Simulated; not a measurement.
# Ionisation potential and electron affinity of WSi2N4/WSi2N4 (MoSi2N4 type bilayer), part 2 of 2

Aim: where the band edges of WSi2N4/WSi2N4 (MoSi2N4 type bilayer) lie below the vacuum, level by level.

Density functionals and G0W0, plane waves, PAW, Coulomb interaction cut off across the vacuum. Known limits of the many-body steps: not at the basis limit; coarse mesh for a sheet; no spin-orbit coupling.

So far. Step 2 (PBEsol, 9×9×1 mesh): The gap is indirect, with the least direct gap 0.37 eV higher. Step 3 (HSE06, 9×9×1 mesh): The gap stands +0.60 eV against PBEsol.

## Step 4: G0W0@PBEsol, 289 bands, 9×9×1 mesh

G0W0 replaces the xc potential by the self-energy, built once from these orbitals. Only a window of levels is corrected, while the sums run over the empty bands that the input names. This step takes PAW set soft_1 files.

This step: G0W0 on PBEsol, plane waves, PAW; PAW set soft_1.

Contents of input.yaml:

```yaml
crystal:
  lattice:
    - [2.8823017228, 0.0, 0.0]
    - [-1.4411508614, 2.4961465133, 0.0]
    - [0.0, 0.0, 57.6]
  atoms:
    - { symbol: W, position: [0.0, 0.0, 0.4113375034] }
    - { symbol: "N", position: [0.3333333333, 0.6666666667, 0.4328991526] }
    - { symbol: "N", position: [0.3333333333, 0.6666666667, 0.3897601813] }
    - { symbol: Si, position: [0.3333333333, 0.6666666667, 0.4630005138] }
    - { symbol: Si, position: [0.3333333333, 0.6666666667, 0.3596381681] }
    - { symbol: "N", position: [0.6666666667, 0.3333333333, 0.4717574588] }
    - { symbol: "N", position: [0.6666666667, 0.3333333333, 0.3508165489] }
    - { symbol: W, position: [0.3333333333, 0.6666666667, 0.5886624966] }
    - { symbol: "N", position: [0.0, 0.0, 0.6102398187] }
    - { symbol: "N", position: [0.0, 0.0, 0.5671008474] }
    - { symbol: Si, position: [0.0, 0.0, 0.6403618319] }
    - { symbol: Si, position: [0.0, 0.0, 0.5369994862] }
    - { symbol: "N", position: [0.6666666667, 0.3333333333, 0.6491834511] }
    - { symbol: "N", position: [0.6666666667, 0.3333333333, 0.5282425412] }
  periodic: [true, true, false]
kpoints:
  mp_grid: { grid: [9, 9, 1] }
hamiltonian:
  xc: pbesol
  pseudopotentials: { kind: paw, paw: { folder: soft_1 }, xc_functional: pbe }
scf:
  occupations: { method: fixed }
gw:
  n_empty_bands: 247
  ecut_chi: 41
  qp_bands: [v4, c4]
  qp_kpoints: band_edges
  screening: { model: contour_deformation }
```

On the command line:

```bash
> dft run input.yaml --threads 3 --pin off --max-ram 92160MiB --backend cuda --events-out ev --progress --plain --runs-dir out --devices 1 --max-vram 13GiB
```

Numbers of over 12 decimals in the logs are rounded to 6 here.

The log of the run:

```text
GPUs: using 1 of 1 available (devices: 1).
[...]
GPU FFT provider: cuFFT
GPU libraries: cuBLAS 13.8.2, cuFFT 12.4.0, cuSOLVER 12.3.4
Crystal: 14 atoms, lattice volume = 414.412 Å³
Basis set: ecut = 420 eV, 8101 PW (Γ)
Bands: 56, of which v1, the nominal top of the filled ones, is band 42 counted from 1 (41 counted from 0)
Symmetry: 12 space group operations
[...]
k-points: 12 of 81
[...]
0    46     -2.2194   -15.1965    -3.4361   -19.9934  0.7828    -0.8248    -0.8586  root
[...]
11    43     -3.0864   -16.7192    -2.9478   -20.9084  0.7906    -1.8232    -1.8449  root
    11    44     -3.0864   -16.7192    -2.9478   -20.9084  0.7906    -1.8232    -1.8449  root
    11    45     -0.4147   -14.0498    -4.6123   -19.9508  0.7714     0.9210     0.8739  root
    11    46     -0.4147   -14.0498    -4.6123   -19.9508  0.7714     0.9210     0.8739  root
[key lines of the parts left out:]
SCF converged after 11 iterations
Free energy (F): -26044.106886 eV
Fermi energy:    -5.140580 eV
```

It took 70 s on 1 × NVIDIA H100 80GB HBM3 (shared by 6 runs) with 3 threads of AMD EPYC 7R13 (Zen 3), shared host; peak memory 1.9 GiB.

This step gave:

- bands summed: 289
- plane waves in the screening matrix: 295
- G0W0 gap on the mesh: 2.929 eV
- k of the valence top: 0, 0, 0
- k of the conduction bottom: 0.3333, 0.3333, 0
- starting gap on the mesh: 2.054 eV
- least direct G0W0 gap on the computed points: 3.255 eV

The gap on the mesh goes from 2.05 eV to 2.93 eV, a correction of +0.87 eV. Between the two edge states, bare exchange in place of the xc potential would open the gap by 5.25 eV, and correlation takes back 4.37 eV.

## Step 5: G0W0@PBEsol, 653 bands, 9×9×1 mesh

Bands and screening cutoff are moved together, since each hides the error of the other.

input.yaml: that of step 4 with these lines changed.

```diff
@@ -28,5 +28,6 @@
   occupations: { method: fixed }
+  convergence: { dr2_threshold: 1.0e-10 }
 gw:
-  n_empty_bands: 247
-  ecut_chi: 41
+  n_empty_bands: 611
+  ecut_chi: 75.0
   qp_bands: [v4, c4]
```

The log of the run:

```text
GPUs: using 1 of 1 available (devices: 1).
[...]
GPU FFT provider: cuFFT
GPU libraries: cuBLAS 13.8.2, cuFFT 12.4.0, cuSOLVER 12.3.4
Crystal: 14 atoms, lattice volume = 414.412 Å³
Basis set: ecut = 420 eV, 8101 PW (Γ)
Bands: 56, of which v1, the nominal top of the filled ones, is band 42 counted from 1 (41 counted from 0)
Symmetry: 12 space group operations
[...]
k-points: 12 of 81
[...]
0    46     -2.2192   -15.1966    -3.7943   -19.9934  0.7748    -1.2005    -1.2167  root
[...]
11    43     -3.0862   -16.7192    -3.3206   -20.9084  0.7832    -2.2083    -2.2176  root
    11    44     -3.0862   -16.7192    -3.3206   -20.9084  0.7832    -2.2083    -2.2176  root
    11    45     -0.4146   -14.0496    -4.9320   -19.9505  0.7656     0.5789     0.5543  root
    11    46     -0.4146   -14.0496    -4.9320   -19.9505  0.7656     0.5789     0.5543  root
[key lines of the parts left out:]
SCF converged after 14 iterations
Free energy (F): -26044.106886 eV
Fermi energy:    -5.140444 eV
```

The job ended after 3.6 min (1 × NVIDIA H100 80GB HBM3 (shared by 6 runs) with 3 threads; peak memory 3.2 GiB; 6.6 min of CPU time).

Numbers from this step:

```yaml
bands_summed: 653
plane_waves_in_the_screening_matrix: 573
g0w0_gap_on_the_mesh: 2.886 eV
k_of_the_valence_top: 0, 0, 0
k_of_the_conduction_bottom: 0.3333, 0.3333, 0
starting_gap_on_the_mesh: 2.054 eV
least_direct_g0w0_gap_on_the_computed_points: 3.239 eV
```

Against the run with 9×9×1 mesh, 247 empty bands, screening to 41 eV, PAW set soft_1 files, the gap moves by −0.04 eV.

## Step 6: Edges on one scale

Energies in eV below the vacuum level of the top face. Times are wall times on 1 × NVIDIA H100 80GB HBM3 (shared by 6 runs) with 3 threads of AMD EPYC 7R13 (Zen 3), shared host, good to a factor of about two.

```
                 level   mesh  ionisation potential  electron affinity  difference     time
                PBEsol  9×9×1                  5.14               3.09        2.05     13 s
                 HSE06  9×9×1                  5.56               2.91        2.65     66 s
G0W0@PBEsol, 289 bands  9×9×1                  4.77               1.84        2.93     70 s
G0W0@PBEsol, 653 bands  9×9×1                  5.10               2.22        2.89  3.6 min
```

## Step 7: Summary of results

* PBEsol: IP 5.14 eV, EA 3.09 eV
* HSE06: IP 5.56 eV, EA 2.91 eV
* G0W0@PBEsol, 653 bands (short of the band limit): IP 5.10 eV, EA 2.22 eV
* estimated G0W0 limit: IP 5.37 eV, EA 2.51 eV
* known limits: not at the basis limit; coarse mesh for a sheet; no spin-orbit coupling

What this shows: From 289 to 653 bands the ionisation potential grows by +0.33 eV while the gap changes by −0.04 eV. A line in one over the bands estimates limits of 5.37 eV and 2.51 eV. Against PBEsol, G0W0 at that limit moves the valence edge by −0.23 eV and the conduction edge by +0.57 eV. Absolute G0W0 levels, the valence edge above all, usually converge more slowly with bands than the gap, and all values hold for this one mesh. The mesh in the plane is coarse for a sheet; gap and any exciton binding can still move on denser ones. The many-body steps are scalar-relativistic: spin-orbit coupling is not in them.

[Paths, hosts, dates, memory and timing lines, banners, echoed tables and standing remarks are left out of the program output.]

[Logs are printed without paths, hosts, clocks, repeated set-up lines and the standing remarks that a program may print on its own settings, such as how far it seeks lower states.]

[Runs of the session that timed out or met a known fault of the program may be left out.]

[Cells called generated may have been cut or substituted from an entry of the Crystallography Open Database or the Materials Project.]

[Hosts, paths, dates, database ids (printed as entryN), source tags and the programs' standing remarks are cut or masked in the printed files.]
